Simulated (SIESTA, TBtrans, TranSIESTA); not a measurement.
# Green-function transport: 7 atomic layers of GaSb(001), Sb-terminated, between W(100) leads (relaxed at zero bias, lead layers held), part 3 of 4

A study of how the conductance of 7 atomic layers of GaSb(001), Sb-terminated, between W(100) leads (relaxed at zero bias, lead layers held) changes with the level of theory. The current runs along the third cell vector; the first and last atoms are layers of the leads.

SIESTA 5.4.2, TranSIESTA 5.4.2 and TBtrans 5.4.2; PBE, numerical atomic orbitals (DZP), PseudoDojo norm-conserving files converted to PSML; other levels are named step by step (the session's first sound run).

So far. Step 4 (The junction at zero bias): The cycle met its tolerances with 244 electrons missing, so this case is not a sound solution and its transmission is not used. The charge balance is the check that shows it. Step 5 (Self-consistent junction, 0 V, case periodic cell): Counted from each run's Fermi level, the end layer's on-site energies lie 0.050 eV from those of the bulk electrode, a step that scatters a little.

### Step 6. T(E) at 0 V

This step: PBE, numerical atomic orbitals (DZP), PseudoDojo norm-conserving files converted to PSML; Hamiltonian of the periodic cell between leads' self-energies (TBtrans 5.4.2).

With the Hamiltonian fixed, the transmission follows on an energy grid along the real axis; no further self-consistency is needed.

TBT.fdf reads:

```
TS.Voltage 0 eV
TBT.HS DEV.TSHS
%block TBT.k
  12 0 0 0.0
  0 12 0 0.0
  0 0 1 0.0
%endblock TBT.k
%block TBT.Contour.line
  from -0.62 eV to 0.62 eV
  delta 0.04 eV
  method mid-rule
%endblock TBT.Contour.line
TBT.T.Bulk true
TBT.DOS.Gf true
TBT.T.Eig 0
TBT.Elecs.Eta 0.0001 eV
%include DEV.fdf
```

Started as:

```
OMP_NUM_THREADS=1 mpirun -n 4 tbtrans TBT.fdf > periodic.tbt0.out
```

The log of the run:

```text
[set-up: chosen lines alone; mixer, timer, moment and ruler lines and repeats of a warning are left out throughout]
                           *  WELCOME TO TBtrans  *
reinit: Reading from file TBT.fdf
reinit: System Label: DEV
tbt: Number of transport k-points = 74
tbt: Electronic temperature (reference)             =  300.0000 K
tbt: No applied bias
tbt:           >> Electrodes <<
tbt: >> Left
tbt:   Chemical shift                               =    0.000000 eV
tbt:   Electronic temperature                       =  300.000000 K
tbt:   Electrode self-energy imaginary Eta          =  0.1000E-03 eV
tbt: >> Right
tbt:   Chemical shift                               =    0.000000 eV
tbt:   Electronic temperature                       =  300.000000 K
tbt:   Electrode self-energy imaginary Eta          =  0.1000E-03 eV
ts:              >> TBtrans contour <<
 Left principal cell is perfect!
 Right principal cell is perfect!
Region (17): [A]-device
  [ 9 -- 25 ]
  [ 1 -- 8 ]
  [ 9 -- 14 ]
  [ 26 -- 33 ]
  [ 19 -- 25 ]
Region (3): [TRI] device region
tbt: [memory] sum of electrode and sparse: 20.303 MB
tbt: Estimated file size of DEV.TBT.nc: 5.461 MB
[...]
Currents (ensure entire Fermi function window):
Left -> Right, V [V] / I [A]:  0.00000     V /  0.00000     A
Left -> Right, V [V] / P [W]:  0.00000     V /  0.00000     W
```

It took 3.9 min on 4 MPI ranks of Arm Neoverse V1, shared host; peak memory 0.25 GiB.

This step gave:

```
transmission at the Fermi level : 0.2454
open channels of the lead       : 2.568
conductance                     : 0.2595 G₀
conductance per area            : 9.94e13 S/m²
```

One spin. Transmission against energy, zero at the Fermi level:

| energy (eV) | transmission |
| --- | --- |
| -0.600 | 0.0938 |
| -0.560 | 0.164 |
| -0.520 | 0.203 |
| -0.480 | 0.225 |
| -0.440 | 0.204 |
| -0.400 | 0.206 |
| -0.360 | 0.187 |
| -0.320 | 0.209 |
| -0.280 | 0.176 |
| -0.240 | 0.208 |
| -0.200 | 0.272 |
| -0.160 | 0.244 |
| -0.120 | 0.273 |
| -0.080 | 0.276 |
| -0.040 | 0.288 |
| 0.000 | 0.245 |
| 0.040 | 0.251 |
| 0.080 | 0.255 |
| 0.120 | 0.245 |
| 0.160 | 0.235 |
| 0.200 | 0.257 |
| 0.240 | 0.266 |
| 0.280 | 0.216 |
| 0.320 | 0.198 |
| 0.360 | 0.191 |
| 0.400 | 0.191 |
| 0.440 | 0.191 |
| 0.480 | 0.215 |
| 0.520 | 0.264 |
| 0.560 | 0.270 |
| 0.600 | 0.223 |

At the mean Fermi level; k in fractions of b1, b2. Transmission by k, the first 40 of 74 rows:

| k1 | k2 | weight | t |
| --- | --- | --- | --- |
| -0.4167 | 0 | 0.01389 | 9.53e-4 |
| -0.3333 | 0 | 0.01389 | 0.8902 |
| -0.25 | 0 | 0.01389 | 0.9183 |
| -0.1667 | 0 | 0.01389 | 0.7328 |
| -0.08333 | 0 | 0.01389 | 0.5497 |
| 0 | 0 | 0.006944 | 0.04884 |
| 0.5 | 0 | 0.006944 | 6.50e-7 |
| -0.4167 | 0.08333 | 0.01389 | 0.1598 |
| -0.3333 | 0.08333 | 0.01389 | 0.6757 |
| -0.25 | 0.08333 | 0.01389 | 0.895 |
| -0.1667 | 0.08333 | 0.01389 | 0.2633 |
| -0.08333 | 0.08333 | 0.01389 | 0.8718 |
| 0 | 0.08333 | 0.01389 | 0.577 |
| 0.08333 | 0.08333 | 0.01389 | 0.8718 |
| 0.1667 | 0.08333 | 0.01389 | 0.2633 |
| 0.25 | 0.08333 | 0.01389 | 0.895 |
| 0.3333 | 0.08333 | 0.01389 | 0.6757 |
| 0.4167 | 0.08333 | 0.01389 | 0.1598 |
| 0.5 | 0.08333 | 0.01389 | 1.08e-7 |
| -0.4167 | 0.1667 | 0.01389 | 0.03992 |
| -0.3333 | 0.1667 | 0.01389 | 0.1223 |
| -0.25 | 0.1667 | 0.01389 | 0.2131 |
| -0.1667 | 0.1667 | 0.01389 | 0.03863 |
| -0.08333 | 0.1667 | 0.01389 | 0.2548 |
| 0 | 0.1667 | 0.01389 | 0.7191 |
| 0.08333 | 0.1667 | 0.01389 | 0.2548 |
| 0.1667 | 0.1667 | 0.01389 | 0.03863 |
| 0.25 | 0.1667 | 0.01389 | 0.2131 |
| 0.3333 | 0.1667 | 0.01389 | 0.1223 |
| 0.4167 | 0.1667 | 0.01389 | 0.03992 |
| 0.5 | 0.1667 | 0.01389 | 2.69e-8 |
| -0.4167 | 0.25 | 0.01389 | 0.003595 |
| -0.3333 | 0.25 | 0.01389 | 0.05412 |
| -0.25 | 0.25 | 0.01389 | 4.82e-5 |
| -0.1667 | 0.25 | 0.01389 | 0.1003 |
| -0.08333 | 0.25 | 0.01389 | 0.8554 |
| 0 | 0.25 | 0.01389 | 0.894 |
| 0.08333 | 0.25 | 0.01389 | 0.8554 |
| 0.1667 | 0.25 | 0.01389 | 0.1003 |
| 0.25 | 0.25 | 0.01389 | 4.82e-5 |

Mulliken DOS an atom, one spin over height of the atomic layer and energy from the Fermi level.

Ten even steps from '_' (0.1 states/eV) to '@' (52.8 states/eV), each cell a mean:
```
______________________..
______________________::
______________________::
______________________::
______________________==
______________________**
______________________++
______________________**
______________________++
______________________--
______________________**
______________________**
______________________**
______________________@@
______________________%%
______________________@@
______________________**
______________________++
______________________++
______________________::
______________________::
______________________::
```
Columns: height of the atomic layer (Å) from 7.16 to 25.3 (not evenly spaced); rows upwards: energy from the Fermi level (eV) from -0.6 to 0.6.

One spin. Table of open channels of the lead by energy, zero at the Fermi level:

energy (eV), open channels of the lead and a bar from the least value:
```
   -0.600       2.43 ####
   -0.560       2.46 ####
   -0.480       2.32 ##
   -0.440       2.35 ##
   -0.360       2.24 
   -0.320       2.24 
   -0.240       2.29 #
   -0.200       2.32 ##
   -0.160       2.37 ###
   -0.080       2.37 ###
   -0.040       2.33 ##
    0.000       2.57 #######
    0.040       2.60 #######
    0.080       2.60 #######
    0.160       2.85 ############
    0.200       2.87 #############
    0.240       2.93 ##############
    0.320       3.21 ###################
    0.360       3.23 ####################
    0.440       3.60 ###########################
    0.480       3.62 ############################
    0.560       3.61 ############################
    0.600       3.73 ##############################
```

One spin; device region. Table of density of states, device by energy, zero at the Fermi level; read off at these points:

| energy (eV) | density of states, device (states/eV) |
| --- | --- |
| -0.600 | 38.8 |
| -0.560 | 29.6 |
| -0.520 | 40.2 |
| -0.480 | 36.4 |
| -0.440 | 40.7 |
| -0.400 | 89.6 |
| -0.360 | 56.7 |
| -0.320 | 57.4 |
| -0.280 | 120 |
| -0.240 | 119 |
| -0.200 | 91.0 |
| -0.160 | 150 |
| -0.120 | 72.4 |
| -0.080 | 80.1 |
| -0.040 | 75.3 |
| 0.000 | 92.8 |
| 0.040 | 66.3 |
| 0.080 | 40.5 |
| 0.120 | 46.6 |
| 0.160 | 82.1 |
| 0.200 | 72.0 |
| 0.240 | 60.6 |
| 0.280 | 80.4 |
| 0.320 | 74.3 |
| 0.360 | 64.7 |
| 0.400 | 42.5 |
| 0.440 | 33.2 |
| 0.480 | 29.9 |
| 0.520 | 28.9 |
| 0.560 | 25.5 |
| 0.600 | 21.6 |

The conductance is 0.260 G0. The layers next to the electrodes carry up to 12 times the density of states of their neighbours, as a mean over the energy window, which a clean join to the bulk electrodes would not give, so these densities of states aren't the junction's own. In two junctions of this kind that were run again with their own Hamiltonian in the electrode layers, the excess vanished and the conductance moved by 4 and 5 % (one of them with a smaller broadening too); single k-points can move more. By hand: With G0 = 2e²/h = 77.48 µS, G = 0.260 × 77.48 µS = 20.1 µS, a resistance of 49.7 kΩ a cell. Per area that is a resistance of 0.0101 Ω µm², or 9.02 fΩ m² once the contact resistance of the lead's 2.506 channels (thermal mean) is taken off.

### Step 7. Self-consistent junction, 0 V, case basis SZP, periodic cell

This step: PBE, numerical atomic orbitals (SZP), PseudoDojo norm-conserving files converted to PSML; periodic run of the junction (SIESTA 5.4.2).

Changed here: basis SZP, periodic cell. A smaller basis is cheaper as a rule and a larger one more complete; the conductance shows what that is worth. The electrode was run again at this level first.

DEV.fdf reads:

```
SystemLabel DEV
NumberOfAtoms 33
NumberOfSpecies 3
%block ChemicalSpeciesLabel
  1 74 W
  2 51 Sb
  3 31 Ga
%endblock ChemicalSpeciesLabel
LatticeConstant 1.0 Ang
%block LatticeVectors
  4.497199 0.000000 0.000000
  0.000000 4.497199 0.000000
  0.000000 0.000000 32.459821
%endblock LatticeVectors
AtomicCoordinatesFormat Ang
%block AtomicCoordinatesAndAtomicSpecies
  0.000000 0.000000 0.795000 1
  2.248600 2.248600 0.795000 1
  2.248600 0.000000 2.385000 1
  0.000000 2.248600 2.385000 1
  0.000000 0.000000 3.975000 1
  2.248600 2.248600 3.975000 1
  2.248600 0.000000 5.565000 1
  0.000000 2.248600 5.565000 1
  -0.000000 -0.000000 7.137636 1
  2.248598 2.248599 7.189756 1
  2.248601 -0.000001 8.670351 1
  -0.000000 2.248601 8.661437 1
  0.000000 0.000004 10.426753 2
  2.248602 0.000001 12.235246 3
  2.248597 2.248600 13.823173 2
  -0.000004 2.248602 15.433452 3
  -0.000001 0.000000 17.043736 2
  2.248599 -0.000002 18.615606 3
  2.248597 2.248598 20.428467 2
  2.248605 0.000000 22.194961 1
  -0.000003 2.248601 22.200765 1
  -0.000001 0.000003 23.675419 1
  2.248598 2.248603 23.730151 1
  2.248602 0.000017 25.305863 1
  -0.000018 2.248588 25.305994 1
  0.000000 0.000000 26.894821 1
  2.248600 2.248600 26.894821 1
  2.248600 0.000000 28.484821 1
  0.000000 2.248600 28.484821 1
  0.000000 0.000000 30.074821 1
  2.248600 2.248600 30.074821 1
  2.248600 0.000000 31.664821 1
  0.000000 2.248600 31.664821 1
%endblock AtomicCoordinatesAndAtomicSpecies
XC.Functional GGA
XC.Authors PBE
PAO.BasisSize SZP
PAO.EnergyShift 0.01 Ry
PAO.SplitNorm 0.15
Mesh.Cutoff 300 Ry
ElectronicTemperature 300 K
Spin non-polarized
MaxSCFIterations 200
SCF.MustConverge true
SCF.DM.Tolerance 0.0001
SCF.H.Tolerance 0.001 eV
SCF.Mixer.Method Pulay
SCF.Mixer.Weight 0.05
SCF.Mixer.History 10
WriteMullikenPop 1
%block kgrid.MonkhorstPack
  6 0 0 0.0
  0 6 0 0.0
  0 0 2 0.0
%endblock kgrid.MonkhorstPack
%block TS.Elecs
  Left
  Right
%endblock TS.Elecs
%block TS.Elec.Left
  HS ELEC.TSHS
  DM-init bulk
  chemical-potential Left
  semi-inf-direction -A3
  electrode-position 1
  bulk true
  Eta 0.0001 eV
  Out-of-core true
  tbt.Out-of-core false
%endblock TS.Elec.Left
%block TS.Elec.Right
  HS ELEC.TSHS
  DM-init bulk
  chemical-potential Right
  semi-inf-direction +A3
  electrode-position end -1
  bulk true
  Eta 0.0001 eV
  Out-of-core true
  tbt.Out-of-core false
%endblock TS.Elec.Right
%block TS.ChemPots
  Left
  Right
%endblock TS.ChemPots
%block TS.ChemPot.Left
  mu V/2
  contour.eq
    begin
      C-Left
      T-Left
    end
%endblock TS.ChemPot.Left
%block TS.Contour.C-Left
  part circle
  from -100.0 eV + V/2 to -10 kT + V/2
  points 40
  method g-legendre
%endblock TS.Contour.C-Left
%block TS.Contour.T-Left
  part tail
  from prev to inf
  points 10
  method g-fermi
%endblock TS.Contour.T-Left
%block TS.ChemPot.Right
  mu -V/2
  contour.eq
    begin
      C-Right
      T-Right
    end
%endblock TS.ChemPot.Right
%block TS.Contour.C-Right
  part circle
  from -100.0 eV - V/2 to -10 kT - V/2
  points 40
  method g-legendre
%endblock TS.Contour.C-Right
%block TS.Contour.T-Right
  part tail
  from prev to inf
  points 10
  method g-fermi
%endblock TS.Contour.T-Right
TS.Elecs.Neglect.Principal true
TS.Contours.Eq.Pole 2.5 eV
%block TS.Contours.nEq
  neq
%endblock TS.Contours.nEq
%block TS.Contour.nEq.neq
  part line
  from -|V|/2 - 5 kT to |V|/2 + 5 kT
  delta 0.02 eV
  method mid-rule
%endblock TS.Contour.nEq.neq
Diag.ParallelOverK true
SaveElectrostaticPotential true
DM.UseSaveDM true
SolutionMethod diagon
TS.HS.Save true
```

Started as:

```
OMP_NUM_THREADS=1 mpirun -n 4 siesta DEV.fdf > szp.scf0.out
```

The log of the run:

```text
[...]
initatomlists: Number of atoms, orbitals, and projectors:     33   436   958
siesta: k-grid: Number of k-points = 46
Attempting to read DM from file... Failed...
InitMesh: MESH = 48 x 48 x 360 = 829440
[...]
iscf     Eharris(eV)        E_KS(eV)     FreeEng(eV)     dDmax    Ef(eV) dHmax(eV)
[...]
scf:   25   -69768.916327   -69768.916325   -69768.962293  0.000098 -3.274186  0.001351
   scf:   26   -69768.916330   -69768.916327   -69768.962294  0.000033 -3.274167  0.001153
   scf:   27   -69768.916332   -69768.916330   -69768.962294  0.000025 -3.274181  0.001317
   scf:   28   -69768.916339   -69768.916334   -69768.962295  0.000039 -3.274220  0.000726
[...]
SCF Convergence by DM+H criterion
max |DM_out - DM_in|         :     0.0000385739
max |H_out - H_in|      (eV) :     0.0007263796
SCF cycle converged after 28 iterations
siesta:         Total =  -69768.916334
siesta:         Fermi =      -3.274220
Job completed
```

Elapsed: 2.7 min, on 4 MPI ranks; peak memory 1.3 GiB.

Counted from each run's Fermi level, the end layer's on-site energies lie 0.052 eV from those of the bulk electrode, a step that scatters a little.

### Step 8. Transmission at zero bias

This step: PBE, numerical atomic orbitals (SZP), PseudoDojo norm-conserving files converted to PSML; Hamiltonian of the periodic cell between leads' self-energies (TBtrans 5.4.2).

TBT.fdf is that of step 6.

Started as:

```
OMP_NUM_THREADS=1 mpirun -n 4 tbtrans TBT.fdf > szp.tbt0.out
```

The log of the run:

```text
[set-up: chosen lines alone; mixer, timer, moment and ruler lines and repeats of a warning are left out throughout]
                           *  WELCOME TO TBtrans  *
reinit: Reading from file TBT.fdf
reinit: System Label: DEV
tbt: Number of transport k-points = 74
tbt: Electronic temperature (reference)             =  300.0000 K
tbt: No applied bias
tbt:           >> Electrodes <<
tbt: >> Left
tbt:   Chemical shift                               =    0.000000 eV
tbt:   Electronic temperature                       =  300.000000 K
[...]
tbt:   Electronic temperature                       =  300.000000 K
tbt:   Electrode self-energy imaginary Eta          =  0.1000E-03 eV
ts:              >> TBtrans contour <<
 Left principal cell is perfect!
 Right principal cell is perfect!
Region (17): [A]-device
  [ 9 -- 25 ]
  [ 1 -- 8 ]
  [ 9 -- 14 ]
  [ 26 -- 33 ]
  [ 19 -- 25 ]
Region (3): [TRI] device region
tbt: [memory] sum of electrode and sparse: 11.249 MB
tbt: Estimated file size of DEV.TBT.nc: 3.850 MB
[...]
Currents (ensure entire Fermi function window):
Left -> Right, V [V] / I [A]:  0.00000     V /  0.00000     A
Left -> Right, V [V] / P [W]:  0.00000     V /  0.00000     W
```

It took 78 s on 4 MPI ranks; peak memory 0.21 GiB.

One spin. Transmission against energy, zero at the Fermi level:

| energy (eV) | transmission |
| --- | --- |
| -0.600 | 0.0779 |
| -0.560 | 0.179 |
| -0.520 | 0.202 |
| -0.480 | 0.234 |
| -0.440 | 0.202 |
| -0.400 | 0.168 |
| -0.360 | 0.139 |
| -0.320 | 0.211 |
| -0.280 | 0.155 |
| -0.240 | 0.186 |
| -0.200 | 0.231 |
| -0.160 | 0.214 |
| -0.120 | 0.255 |
| -0.080 | 0.286 |
| -0.040 | 0.305 |
| 0.000 | 0.246 |
| 0.040 | 0.253 |
| 0.080 | 0.257 |
| 0.120 | 0.233 |
| 0.160 | 0.221 |
| 0.200 | 0.224 |
| 0.240 | 0.206 |
| 0.280 | 0.201 |
| 0.320 | 0.159 |
| 0.360 | 0.152 |
| 0.400 | 0.164 |
| 0.440 | 0.180 |
| 0.480 | 0.168 |
| 0.520 | 0.190 |
| 0.560 | 0.265 |
| 0.600 | 0.239 |

The conductance is 0.264 G0, 1.8 % over that of the case periodic cell. Per area that is a resistance of 0.00988 Ω µm², or 8.82 fΩ m² once the contact resistance of the lead's 2.459 channels (thermal mean) is taken off.

### Step 9. The junction at zero bias, case functional LDA, periodic cell

This step: LDA, numerical atomic orbitals (DZP), PseudoDojo norm-conserving files converted to PSML; periodic run of the junction (SIESTA 5.4.2).

Changed here: functional LDA, periodic cell. The functional moves the levels of the channel against the Fermi level. The electrode was run again at this level first.

Changes to DEV.fdf since step 7:

```diff
@@ -50,5 +50,5 @@
 %endblock AtomicCoordinatesAndAtomicSpecies
-XC.Functional GGA
-XC.Authors PBE
-PAO.BasisSize SZP
+XC.Functional LDA
+XC.Authors PW92
+PAO.BasisSize DZP
 PAO.EnergyShift 0.01 Ry
```

Started as:

```
OMP_NUM_THREADS=1 mpirun -n 4 siesta DEV.fdf > lda.scf0.out
```

The log of the run:

```text
[...]
initatomlists: Number of atoms, orbitals, and projectors:     33   620   958
siesta: k-grid: Number of k-points = 46
Attempting to read DM from file... Failed...
InitMesh: MESH = 48 x 48 x 360 = 829440
[...]
iscf     Eharris(eV)        E_KS(eV)     FreeEng(eV)     dDmax    Ef(eV) dHmax(eV)
[...]
scf:   23   -69791.292826   -69791.292826   -69791.346633  0.000166 -3.562939  0.005990
   scf:   24   -69791.292812   -69791.292820   -69791.346641  0.000187 -3.563261  0.003111
   scf:   25   -69791.292810   -69791.292815   -69791.346642  0.000041 -3.563335  0.001488
   scf:   26   -69791.292808   -69791.292812   -69791.346643  0.000047 -3.563379  0.000805
[...]
SCF Convergence by DM+H criterion
max |DM_out - DM_in|         :     0.0000465273
max |H_out - H_in|      (eV) :     0.0008050657
SCF cycle converged after 26 iterations
siesta:         Total =  -69791.292812
siesta:         Fermi =      -3.563379
Job completed
```

Run time: 5.8 min. Hardware: 4 MPI ranks; peak memory 1.6 GiB.

Counted from each run's Fermi level, the end layer's on-site energies lie 0.048 eV from those of the bulk electrode, a small step on average. The largest force on an atom between the electrode layers is 0.60 eV/Å.

### Step 10. Transmission at zero bias

This step: LDA, numerical atomic orbitals (DZP), PseudoDojo norm-conserving files converted to PSML; Hamiltonian of the periodic cell between leads' self-energies (TBtrans 5.4.2).

TBT.fdf is that of step 8.

Started as:

```
OMP_NUM_THREADS=1 mpirun -n 4 tbtrans TBT.fdf > lda.tbt0.out
```

The log of the run:

```text
[set-up: chosen lines alone; mixer, timer, moment and ruler lines and repeats of a warning are left out throughout]
                           *  WELCOME TO TBtrans  *
reinit: Reading from file TBT.fdf
reinit: System Label: DEV
tbt: Number of transport k-points = 74
tbt: Electronic temperature (reference)             =  300.0000 K
tbt: No applied bias
tbt:           >> Electrodes <<
tbt: >> Left
tbt:   Chemical shift                               =    0.000000 eV
tbt:   Electronic temperature                       =  300.000000 K
[...]
tbt:   Electronic temperature                       =  300.000000 K
tbt:   Electrode self-energy imaginary Eta          =  0.1000E-03 eV
ts:              >> TBtrans contour <<
 Left principal cell is perfect!
 Right principal cell is perfect!
Region (17): [A]-device
  [ 9 -- 25 ]
  [ 1 -- 8 ]
  [ 9 -- 14 ]
  [ 26 -- 33 ]
  [ 19 -- 25 ]
Region (4): [TRI] device region
tbt: [memory] sum of electrode and sparse: 20.176 MB
tbt: Estimated file size of DEV.TBT.nc: 5.461 MB
[...]
Currents (ensure entire Fermi function window):
Left -> Right, V [V] / I [A]:  0.00000     V /  0.00000     A
Left -> Right, V [V] / P [W]:  0.00000     V /  0.00000     W
```

The job ended after 3.9 min (4 MPI ranks; peak memory 0.25 GiB).

One spin. Transmission against energy, zero at the Fermi level:

| energy (eV) | transmission |
| --- | --- |
| -0.600 | 0.119 |
| -0.560 | 0.206 |
| -0.480 | 0.231 |
| -0.440 | 0.198 |
| -0.360 | 0.214 |
| -0.320 | 0.177 |
| -0.240 | 0.203 |
| -0.200 | 0.256 |
| -0.160 | 0.235 |
| -0.080 | 0.254 |
| -0.040 | 0.285 |
| 0.000 | 0.239 |
| 0.040 | 0.259 |
| 0.080 | 0.277 |
| 0.160 | 0.248 |
| 0.200 | 0.272 |
| 0.240 | 0.256 |
| 0.320 | 0.223 |
| 0.360 | 0.193 |
| 0.440 | 0.216 |
| 0.480 | 0.248 |
| 0.520 | 0.279 |
| 0.560 | 0.278 |
| 0.600 | 0.220 |

The conductance is 0.258 G0, within 0.5 % of that of the case periodic cell. The layers next to the electrodes carry up to 2.8 times the density of states of their neighbours, as a mean over the energy window, which a clean join to the bulk electrodes would not give, so these densities of states aren't the junction's own. In two junctions of this kind that were run again with their own Hamiltonian in the electrode layers, the excess vanished and the conductance moved by 4 and 5 % (one of them with a smaller broadening too); single k-points can move more. Per area that is a resistance of 0.0101 Ω µm², or 9.11 fΩ m² once the contact resistance of the lead's 2.632 channels (thermal mean) is taken off.

(Continued in part 4 of 4.)

[Logs are printed without paths, hosts, clocks, repeated set-up lines and the standing remarks that a program may print on its own settings, such as how far it seeks lower states.]

[Hosts, paths, dates, database ids (printed as entryN), source tags and the programs' standing remarks are cut or masked in the printed files.]

[The hand estimate by Mott's formula is printed only where it lies within 25 % of the full integral.]
